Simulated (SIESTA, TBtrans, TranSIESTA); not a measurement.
# Cu(111) with the stacking steps - + - + -: electron transport

Which level of theory is enough for the transmission of Cu(111) with the stacking steps - + - + -? The current runs along the third cell vector; the first and last atoms are layers of the leads.

Main program and level: SIESTA 5.4.2, TranSIESTA 5.4.2 and TBtrans 5.4.2; PBE, numerical atomic orbitals (DZP), PseudoDojo norm-conserving files converted to PSML; other levels are named step by step, in the first sound run; inputs show where later runs differ.

This is a report of a sequence of runs, with most program output left out.

In doubt: a PseudoDojo file used here is known to give poor structures and forces, which bears on pressures, cells, forces and phonons.

### Step 1. The starting structure

The cell holds 18 atoms: 18 Cu. Cell: a = 2.574 Å, b = 2.574 Å, c = 37.828 Å, α = 90.0°, β = 90.0°, γ = 60.0°. Regions: left electrode layer, 3 atoms (3 Cu); scattering region, 12 atoms (12 Cu); right electrode layer, 3 atoms (3 Cu). The structure's axis is c.

Coordinates:

```
Cu
1.0
     2.57387    0.00000    0.00000
     1.28693    2.22904    0.00000
     0.00000    0.00000   37.82799
Cu
18
Cartesian
  0.0000 0.0000 1.0508
  1.2869 0.7430 3.1523
  2.5739 1.4860 5.2539
  0.0000 0.0000 7.3554
  1.2869 0.7430 9.4570
  2.5739 1.4860 11.5586
  1.2869 0.7430 13.6601
  2.5739 1.4860 15.7617
  1.2869 0.7430 17.8632
  2.5739 1.4860 19.9648
  1.2869 0.7430 22.0663
  2.5739 1.4860 24.1679
  0.0000 0.0000 26.2694
  1.2869 0.7430 28.3710
  2.5739 1.4860 30.4725
  0.0000 0.0000 32.5741
  1.2869 0.7430 34.6757
  2.5739 1.4860 36.7772
```

### Step 2. The electrode

First the electrode alone: a periodic run of one principal layer, saved for the self-energies. Its Fermi level is the reference for all that follows.

ELEC.fdf reads:

```
SystemLabel ELEC
NumberOfAtoms 3
NumberOfSpecies 1
%block ChemicalSpeciesLabel
  1 29 Cu
%endblock ChemicalSpeciesLabel
LatticeConstant 1.0 Ang
%block LatticeVectors
  2.573869 0.000000 0.000000
  1.286934 2.229036 0.000000
  0.000000 0.000000 6.304665
%endblock LatticeVectors
AtomicCoordinatesFormat Ang
%block AtomicCoordinatesAndAtomicSpecies
  0.000000 0.000000 1.050777 1
  1.286934 0.743012 3.152332 1
  2.573869 1.486024 5.253887 1
%endblock AtomicCoordinatesAndAtomicSpecies
XC.Functional GGA
XC.Authors PBE
PAO.BasisSize DZP
PAO.EnergyShift 0.01 Ry
PAO.SplitNorm 0.15
Mesh.Cutoff 300 Ry
ElectronicTemperature 300 K
Spin non-polarized
MaxSCFIterations 200
SCF.MustConverge true
SCF.DM.Tolerance 0.0001
SCF.H.Tolerance 0.001 eV
SCF.Mixer.Method Pulay
SCF.Mixer.Weight 0.05
SCF.Mixer.History 10
WriteMullikenPop 1
%block kgrid.MonkhorstPack
  10 0 0 0.0
  0 10 0 0.0
  0 0 16 0.0
%endblock kgrid.MonkhorstPack
Diag.ParallelOverK true
TS.HS.Save true
TS.DE.Save true
```

Command:

```
$ OMP_NUM_THREADS=1 mpirun -n 8 siesta ELEC.fdf > dzp.lead.out
```

The job ended after 6.5 s (8 MPI ranks of INTEL XEON PLATINUM 8581C at 2.30GHz (Emerald Rapids), shared host; peak memory 1.3 GiB).

This step gave:

```yaml
free_energy: -15474.9949 eV
fermi_energy: -1.013 eV
orbitals: 57
largest_coupling_past_the_next_principal_layer: 0 eV
```

SIESTA lists orbital radii in bohr. The longest on the lead's atoms, 6.29 bohr, is 3.33 Å, so two such orbitals overlap up to 6.66 Å; the nearest atoms of layers two apart are 8.54 Å apart. The projectors of the pseudopotentials let the Hamiltonian reach a little farther than the overlap.

The open system couples each principal layer to its neighbours alone. The stored Hamiltonian has no element past the next layer.

### Step 3. The junction at zero bias, case PBE, DZP

This step: PBE, numerical atomic orbitals (DZP), PseudoDojo norm-conserving files converted to PSML; open system by non-equilibrium Green functions (TranSIESTA 5.4.2).

The scattering region is made self-consistent with the leads attached; the density comes from a contour in the complex plane, and the charge is free to flow in or out.

DEV.fdf reads:

```
SystemLabel DEV
NumberOfAtoms 18
NumberOfSpecies 1
%block ChemicalSpeciesLabel
  1 29 Cu
%endblock ChemicalSpeciesLabel
LatticeConstant 1.0 Ang
%block LatticeVectors
  2.573869 0.000000 0.000000
  1.286934 2.229036 0.000000
  0.000000 0.000000 37.827990
%endblock LatticeVectors
AtomicCoordinatesFormat Ang
%block AtomicCoordinatesAndAtomicSpecies
  0.000000 0.000000 1.050777 1
  1.286934 0.743012 3.152332 1
  2.573869 1.486024 5.253887 1
  0.000000 0.000000 7.355442 1
  1.286934 0.743012 9.456997 1
  2.573869 1.486024 11.558552 1
  1.286934 0.743012 13.660107 1
  2.573869 1.486024 15.761662 1
  1.286934 0.743012 17.863217 1
  2.573869 1.486024 19.964772 1
  1.286934 0.743012 22.066327 1
  2.573869 1.486024 24.167882 1
  0.000000 0.000000 26.269437 1
  1.286934 0.743012 28.370992 1
  2.573869 1.486024 30.472547 1
  0.000000 0.000000 32.574102 1
  1.286934 0.743012 34.675657 1
  2.573869 1.486024 36.777212 1
%endblock AtomicCoordinatesAndAtomicSpecies
XC.Functional GGA
XC.Authors PBE
PAO.BasisSize DZP
PAO.EnergyShift 0.01 Ry
PAO.SplitNorm 0.15
Mesh.Cutoff 300 Ry
ElectronicTemperature 300 K
Spin non-polarized
MaxSCFIterations 200
SCF.MustConverge true
SCF.DM.Tolerance 0.002
SCF.H.Tolerance 0.03 eV
TS.SCF.DM.Tolerance 0.0001
TS.SCF.H.Tolerance 2.205e-04 Ry
SCF.Mixer.Method Pulay
SCF.Mixer.Weight 0.05
SCF.Mixer.History 10
WriteMullikenPop 1
%block kgrid.MonkhorstPack
  10 0 0 0.0
  0 10 0 0.0
  0 0 2 0.0
%endblock kgrid.MonkhorstPack
%block TS.Elecs
  Left
  Right
%endblock TS.Elecs
%block TS.Elec.Left
  HS ELEC.TSHS
  DM-init bulk
  chemical-potential Left
  semi-inf-direction -A3
  electrode-position 1
  bulk true
  Eta 0.0001 eV
  Out-of-core true
  tbt.Out-of-core false
%endblock TS.Elec.Left
%block TS.Elec.Right
  HS ELEC.TSHS
  DM-init bulk
  chemical-potential Right
  semi-inf-direction +A3
  electrode-position end -1
  bulk true
  Eta 0.0001 eV
  Out-of-core true
  tbt.Out-of-core false
%endblock TS.Elec.Right
%block TS.ChemPots
  Left
  Right
%endblock TS.ChemPots
%block TS.ChemPot.Left
  mu V/2
  contour.eq
    begin
      C-Left
      T-Left
    end
%endblock TS.ChemPot.Left
%block TS.Contour.C-Left
  part circle
  from -130.0 eV + V/2 to -10 kT + V/2
  points 40
  method g-legendre
%endblock TS.Contour.C-Left
%block TS.Contour.T-Left
  part tail
  from prev to inf
  points 10
  method g-fermi
%endblock TS.Contour.T-Left
%block TS.ChemPot.Right
  mu -V/2
  contour.eq
    begin
      C-Right
      T-Right
    end
%endblock TS.ChemPot.Right
%block TS.Contour.C-Right
  part circle
  from -130.0 eV - V/2 to -10 kT - V/2
  points 40
  method g-legendre
%endblock TS.Contour.C-Right
%block TS.Contour.T-Right
  part tail
  from prev to inf
  points 10
  method g-fermi
%endblock TS.Contour.T-Right
TS.Elecs.Neglect.Principal true
TS.Contours.Eq.Pole 2.5 eV
%block TS.Contours.nEq
  neq
%endblock TS.Contours.nEq
%block TS.Contour.nEq.neq
  part line
  from -|V|/2 - 5 kT to |V|/2 + 5 kT
  delta 0.02 eV
  method mid-rule
%endblock TS.Contour.nEq.neq
Diag.ParallelOverK true
SaveElectrostaticPotential true
DM.UseSaveDM true
SolutionMethod transiesta
TS.Voltage 0 eV
TS.SCF.dQ.Converge false
TS.Contours.nEq.Eta 0.005 eV
```

Command:

```
$ OMP_NUM_THREADS=1 mpirun -n 8 siesta DEV.fdf > dzp.scf0.out
```

Elapsed: 1.9 min, on 8 MPI ranks; peak memory 1.6 GiB.

Numbers from this step:

- orbitals: 342
- excess charge of the open region: 0.00108 e

The open region is not held to a fixed charge; it ends 0.0011 electron over neutrality, which is small.

### Step 4. Transmission at zero bias, case PBE, DZP

This step: PBE, numerical atomic orbitals (DZP), PseudoDojo norm-conserving files converted to PSML; open system by non-equilibrium Green functions (TBtrans 5.4.2).

With the Hamiltonian fixed, the transmission follows on an energy grid along the real axis; no further self-consistency is needed.

TBT.fdf reads:

```
TS.Voltage 0 eV
%block TBT.k
  20 0 0 0.0
  0 20 0 0.0
  0 0 1 0.0
%endblock TBT.k
%block TBT.Contour.line
  from -1.02 eV to 1.02 eV
  delta 0.04 eV
  method mid-rule
%endblock TBT.Contour.line
TBT.T.Bulk true
TBT.DOS.Gf true
TBT.T.Eig 0
TBT.Elecs.Eta 0.0001 eV
%include DEV.fdf
```

Command:

```
$ OMP_NUM_THREADS=1 mpirun -n 8 tbtrans TBT.fdf > dzp.tbt0.out
```

Elapsed: 28 s, on 8 MPI ranks; peak memory 0.38 GiB.

Numbers from this step:

| Quantity | Value |
| --- | --- |
| transmission at the Fermi level | 0.7726 |
| open channels of the lead | 0.8022 |
| conductance | 0.7720 G₀ |
| conductance per area | 1.04e15 S/m² |

One spin. The transmission by energy, zero at the Fermi level:

energy (eV), transmission and a bar from the least value:
```
   -1.000      0.542 
   -0.920      0.542 
   -0.800      0.644 ##########
   -0.720      0.659 ############
   -0.600      0.659 ###########
   -0.520      0.656 ###########
   -0.440      0.658 ###########
   -0.320      0.657 ###########
   -0.240      0.709 ################
   -0.160      0.757 #####################
   -0.040      0.758 #####################
    0.000      0.773 #######################
    0.040      0.786 ########################
    0.160      0.765 ######################
    0.240      0.762 ######################
    0.320      0.764 ######################
    0.440      0.772 #######################
    0.520      0.779 #######################
    0.600      0.838 #############################
    0.680      0.846 ##############################
    0.720      0.844 ##############################
    0.800      0.842 ##############################
    0.920      0.839 #############################
    1.000      0.829 ############################
```

At the mean Fermi level; k in fractions of b1, b2. Transmission by k, the first 40 of 202 rows:

| k1 | k2 | weight | t |
| --- | --- | --- | --- |
| -0.45 | 1.74e-17 | 0.005 | 0.981 |
| -0.4 | 3.68e-18 | 0.005 | 0.9995 |
| -0.35 | -1.00e-17 | 0.005 | 0.9999 |
| -0.3 | 1.25e-17 | 0.005 | 0.9999 |
| -0.25 | 1.56e-17 | 0.005 | 0.9998 |
| -0.2 | 1.84e-18 | 0.005 | 0.9998 |
| -0.15 | 6.27e-18 | 0.005 | 0.9999 |
| -0.1 | 9.21e-19 | 0.005 | 0.9901 |
| -0.05 | 4.61e-19 | 0.005 | 9.59e-12 |
| 0 | 0 | 0.0025 | 1.16e-12 |
| 0.5 | -3.11e-17 | 0.0025 | 0.2041 |
| -0.45 | 0.05 | 0.005 | 0.7623 |
| -0.4 | 0.05 | 0.005 | 0.9997 |
| -0.35 | 0.05 | 0.005 | 0.9999 |
| -0.3 | 0.05 | 0.005 | 0.9999 |
| -0.25 | 0.05 | 0.005 | 0.9999 |
| -0.2 | 0.05 | 0.005 | 0.9997 |
| -0.15 | 0.05 | 0.005 | 0.9998 |
| -0.1 | 0.05 | 0.005 | 0.9995 |
| -0.05 | 0.05 | 0.005 | 6.39e-8 |
| 0 | 0.05 | 0.005 | 9.59e-12 |
| 0.05 | 0.05 | 0.005 | 9.58e-12 |
| 0.1 | 0.05 | 0.005 | 6.38e-8 |
| 0.15 | 0.05 | 0.005 | 0.9995 |
| 0.2 | 0.05 | 0.005 | 0.9998 |
| 0.25 | 0.05 | 0.005 | 0.9997 |
| 0.3 | 0.05 | 0.005 | 0.9999 |
| 0.35 | 0.05 | 0.005 | 0.9999 |
| 0.4 | 0.05 | 0.005 | 0.9999 |
| 0.45 | 0.05 | 0.005 | 0.9997 |
| 0.5 | 0.05 | 0.005 | 0.7575 |
| -0.45 | 0.1 | 0.005 | 3.89e-5 |
| -0.4 | 0.1 | 0.005 | 0.9717 |
| -0.35 | 0.1 | 0.005 | 0.9999 |
| -0.3 | 0.1 | 0.005 | 0.9997 |
| -0.25 | 0.1 | 0.005 | 0.9999 |
| -0.2 | 0.1 | 0.005 | 0.9998 |
| -0.15 | 0.1 | 0.005 | 0.9995 |
| -0.1 | 0.1 | 0.005 | 0.9999 |
| -0.05 | 0.1 | 0.005 | 0.9995 |

Mulliken DOS an atom, one spin over height of the atomic layer and energy from the Fermi level.

Values in states/eV, 22 rows by 12 columns, each cell a mean:
```
0.119 0.124 0.117 0.119 0.118 0.118 0.119 0.117 0.123 0.122 0.123 0.119
0.126 0.133 0.128 0.131 0.127 0.127 0.131 0.128 0.132 0.130 0.133 0.127
0.132 0.142 0.138 0.140 0.136 0.136 0.139 0.138 0.141 0.137 0.139 0.134
0.153 0.163 0.163 0.173 0.177 0.177 0.174 0.163 0.162 0.160 0.160 0.152
0.198 0.214 0.223 0.219 0.212 0.212 0.219 0.223 0.212 0.209 0.204 0.186
0.132 0.134 0.126 0.118 0.118 0.118 0.118 0.126 0.133 0.137 0.140 0.130
0.117 0.120 0.120 0.123 0.128 0.128 0.124 0.120 0.119 0.120 0.127 0.125
0.112 0.118 0.113 0.107 0.104 0.104 0.107 0.114 0.117 0.114 0.115 0.110
0.118 0.124 0.116 0.112 0.108 0.108 0.112 0.116 0.123 0.120 0.121 0.116
0.128 0.135 0.126 0.129 0.121 0.121 0.129 0.126 0.134 0.132 0.132 0.128
0.136 0.144 0.146 0.161 0.144 0.144 0.161 0.146 0.143 0.140 0.143 0.139
0.141 0.152 0.170 0.175 0.157 0.157 0.175 0.170 0.152 0.145 0.149 0.148
0.158 0.173 0.198 0.224 0.250 0.250 0.223 0.198 0.173 0.163 0.158 0.155
0.207 0.221 0.238 0.217 0.205 0.205 0.218 0.238 0.221 0.216 0.204 0.191
0.168 0.160 0.146 0.117 0.103 0.103 0.117 0.145 0.159 0.176 0.184 0.176
0.135 0.132 0.122 0.108 0.101 0.101 0.108 0.122 0.131 0.140 0.145 0.139
0.133 0.134 0.132 0.130 0.130 0.130 0.130 0.132 0.133 0.138 0.143 0.140
0.142 0.146 0.146 0.149 0.153 0.153 0.149 0.146 0.145 0.146 0.149 0.146
0.156 0.159 0.153 0.151 0.143 0.144 0.151 0.153 0.159 0.160 0.157 0.157
0.183 0.196 0.213 0.207 0.184 0.184 0.207 0.213 0.196 0.187 0.184 0.179
0.286 0.296 0.328 0.316 0.311 0.311 0.316 0.327 0.295 0.292 0.287 0.284
0.162 0.156 0.154 0.128 0.110 0.110 0.128 0.154 0.156 0.166 0.171 0.164
```
Columns: height of the atomic layer (Å) from 7.36 to 30.5; rows upwards: energy from the Fermi level (eV) from -1 to 1.

One spin. Table of open channels of the lead by energy, zero at the Fermi level:

energy (eV), open channels of the lead and a bar from the least value:
```
   -1.000      0.617 
   -0.920      0.652 ####
   -0.880      0.682 #######
   -0.800      0.682 #######
   -0.720      0.712 ###########
   -0.640      0.712 ###########
   -0.600      0.712 ###########
   -0.520      0.697 #########
   -0.440      0.727 #############
   -0.360      0.727 #############
   -0.320      0.757 ################
   -0.240      0.802 #####################
   -0.160      0.802 #####################
   -0.120      0.802 #####################
   -0.040      0.802 #####################
    0.000      0.802 #####################
    0.040      0.802 #####################
    0.120      0.802 #####################
    0.160      0.787 ####################
    0.240      0.787 ####################
    0.320      0.787 ####################
    0.360      0.787 ####################
    0.440      0.817 #######################
    0.520      0.817 #######################
    0.600      0.877 ##############################
    0.640      0.847 ###########################
    0.720      0.847 ###########################
    0.800      0.847 ###########################
    0.880      0.847 ###########################
    0.920      0.847 ###########################
    1.000      0.832 #########################
```

One spin; device region. Table of density of states, device by energy, zero at the Fermi level; read off at these points:

| energy (eV) | density of states, device (states/eV) |
| --- | --- |
| -1.000 | 1.67 |
| -0.920 | 2.10 |
| -0.880 | 5.21 |
| -0.800 | 2.38 |
| -0.720 | 1.92 |
| -0.600 | 1.67 |
| -0.560 | 2.02 |
| -0.520 | 1.51 |
| -0.440 | 1.51 |
| -0.320 | 1.71 |
| -0.240 | 2.85 |
| -0.160 | 2.67 |
| -0.040 | 1.83 |
| 0.000 | 1.90 |
| 0.040 | 1.74 |
| 0.160 | 1.47 |
| 0.240 | 1.39 |
| 0.320 | 1.33 |
| 0.440 | 1.66 |
| 0.520 | 1.51 |
| 0.600 | 3.00 |
| 0.720 | 1.80 |
| 0.800 | 1.63 |
| 0.920 | 1.54 |
| 1.000 | 1.41 |

The conductance is 0.772 G0. By hand: With G0 = 2e²/h = 77.48 µS, G = 0.772 × 77.48 µS = 59.8 µS, a resistance of 16.7 kΩ a cell. Per area that is a resistance of 9.6e-4 Ω µm², or 0.0361 fΩ m² once the contact resistance of the lead's 0.8022 channels (thermal mean) is taken off.

### Step 5. Self-consistent junction, 0 V, case basis DZ

This step: PBE, numerical atomic orbitals (DZ), PseudoDojo norm-conserving files converted to PSML; open system by non-equilibrium Green functions (TranSIESTA 5.4.2).

Changed here: basis DZ. A smaller basis is cheaper as a rule and a larger one more complete; the conductance shows what that is worth. The electrode was run again at this level first.

Edit DEV.fdf of step 3 so:

```diff
@@ -35,3 +35,3 @@
 XC.Authors PBE
-PAO.BasisSize DZP
+PAO.BasisSize DZ
 PAO.EnergyShift 0.01 Ry
```

Command:

```
$ OMP_NUM_THREADS=1 mpirun -n 8 siesta DEV.fdf > dz.scf0.out
```

The job ended after 49 s (8 MPI ranks; peak memory 1.4 GiB).

The open region is not held to a fixed charge; it ends 0.0023 electron under neutrality, which is small.

### Step 6. Transmission at zero bias, case basis DZ

This step: PBE, numerical atomic orbitals (DZ), PseudoDojo norm-conserving files converted to PSML; open system by non-equilibrium Green functions (TBtrans 5.4.2).

TBT.fdf is that of step 4.

Command:

```
$ OMP_NUM_THREADS=1 mpirun -n 8 tbtrans TBT.fdf > dz.tbt0.out
```

The job ended after 19 s (8 MPI ranks; peak memory 0.35 GiB).

One spin. The transmission by energy, zero at the Fermi level:

| energy (eV) | transmission |
| --- | --- |
| -1.000 | 0.637 |
| -0.920 | 0.656 |
| -0.880 | 0.658 |
| -0.800 | 0.662 |
| -0.720 | 0.662 |
| -0.640 | 0.669 |
| -0.600 | 0.672 |
| -0.520 | 0.678 |
| -0.440 | 0.751 |
| -0.360 | 0.748 |
| -0.320 | 0.748 |
| -0.240 | 0.771 |
| -0.160 | 0.780 |
| -0.120 | 0.781 |
| -0.040 | 0.782 |
| 0.000 | 0.782 |
| 0.040 | 0.782 |
| 0.120 | 0.782 |
| 0.160 | 0.782 |
| 0.240 | 0.801 |
| 0.320 | 0.810 |
| 0.360 | 0.813 |
| 0.440 | 0.833 |
| 0.520 | 0.871 |
| 0.600 | 0.866 |
| 0.640 | 0.864 |
| 0.720 | 0.886 |
| 0.800 | 0.894 |
| 0.880 | 0.898 |
| 0.920 | 0.899 |
| 1.000 | 0.900 |

The conductance is 0.782 G0, 1.3 % over that of the case PBE, DZP. Per area that is a resistance of 9.5e-4 Ω µm².

### Step 7. The junction at zero bias, case basis TZP, energy shift 0.002 Ry

This step: PBE, numerical atomic orbitals (TZP), PseudoDojo norm-conserving files converted to PSML; open system by non-equilibrium Green functions (TranSIESTA 5.4.2).

Changed here: basis TZP, energy shift 0.002 Ry. A smaller basis is cheaper as a rule and a larger one more complete; the conductance shows what that is worth. The electrode was run again at this level first.

Edit DEV.fdf of step 5 so:

```diff
@@ -35,4 +35,4 @@
 XC.Authors PBE
-PAO.BasisSize DZ
-PAO.EnergyShift 0.01 Ry
+PAO.BasisSize TZP
+PAO.EnergyShift 0.002 Ry
 PAO.SplitNorm 0.15
```

Command:

```
$ OMP_NUM_THREADS=1 mpirun -n 8 siesta DEV.fdf > long.scf0.out
```

Wall time 7.7 min (8 MPI ranks); peak memory 2.3 GiB.

The open region is not held to a fixed charge; it ends 0.0036 electron over neutrality, which is small.

### Step 8. T(E) at 0 V, case basis TZP, energy shift 0.002 Ry

This step: PBE, numerical atomic orbitals (TZP), PseudoDojo norm-conserving files converted to PSML; open system by non-equilibrium Green functions (TBtrans 5.4.2).

TBT.fdf is that of step 6.

Command:

```
$ OMP_NUM_THREADS=1 mpirun -n 8 tbtrans TBT.fdf > long.tbt0.out
```

Elapsed: 61 s, on 8 MPI ranks; peak memory 0.48 GiB.

One spin. Table of transmission by energy, zero at the Fermi level:

| energy (eV) | transmission |
| --- | --- |
| -1.000 | 0.542 |
| -0.960 | 0.543 |
| -0.880 | 0.623 |
| -0.840 | 0.633 |
| -0.800 | 0.646 |
| -0.720 | 0.659 |
| -0.680 | 0.659 |
| -0.640 | 0.658 |
| -0.560 | 0.660 |
| -0.520 | 0.667 |
| -0.440 | 0.659 |
| -0.400 | 0.659 |
| -0.360 | 0.658 |
| -0.280 | 0.706 |
| -0.240 | 0.730 |
| -0.200 | 0.736 |
| -0.120 | 0.757 |
| -0.080 | 0.760 |
| -0.040 | 0.773 |
| 0.000 | 0.776 |
| 0.040 | 0.774 |
| 0.080 | 0.783 |
| 0.120 | 0.786 |
| 0.200 | 0.769 |
| 0.240 | 0.767 |
| 0.280 | 0.766 |
| 0.360 | 0.766 |
| 0.400 | 0.767 |
| 0.440 | 0.776 |
| 0.520 | 0.782 |
| 0.560 | 0.847 |
| 0.640 | 0.875 |
| 0.680 | 0.873 |
| 0.720 | 0.847 |
| 0.800 | 0.846 |
| 0.840 | 0.846 |
| 0.880 | 0.845 |
| 0.960 | 0.844 |
| 1.000 | 0.830 |

The conductance is 0.774 G0, within 0.5 % of that of the case PBE, DZP. Per area that is a resistance of 9.6e-4 Ω µm², or 0.0339 fΩ m² once the contact resistance of the lead's 0.8022 channels (thermal mean) is taken off.

### Step 9. Self-consistent junction, 0 V, case basis TZP

This step: PBE, numerical atomic orbitals (TZP), PseudoDojo norm-conserving files converted to PSML; open system by non-equilibrium Green functions (TranSIESTA 5.4.2).

Changed here: basis TZP. A smaller basis is cheaper as a rule and a larger one more complete; the conductance shows what that is worth. The electrode was run again at this level first.

Edit DEV.fdf of step 7 so:

```diff
@@ -36,3 +36,3 @@
 PAO.BasisSize TZP
-PAO.EnergyShift 0.002 Ry
+PAO.EnergyShift 0.01 Ry
 PAO.SplitNorm 0.15
```

Command:

```
$ OMP_NUM_THREADS=1 mpirun -n 8 siesta DEV.fdf > tzp.scf0.out
```

The job ended after 5.1 min (8 MPI ranks; peak memory 1.8 GiB).

The open region is not held to a fixed charge; it ends 0.0010 electron over neutrality, which is small.

[end of part 1 of 2]

[Logs are printed without paths, hosts, clocks, repeated set-up lines and the standing remarks that a program may print on its own settings, such as how far it seeks lower states.]

[Hosts, paths, dates, database ids (printed as entryN), source tags and the programs' standing remarks are cut or masked in the printed files.]
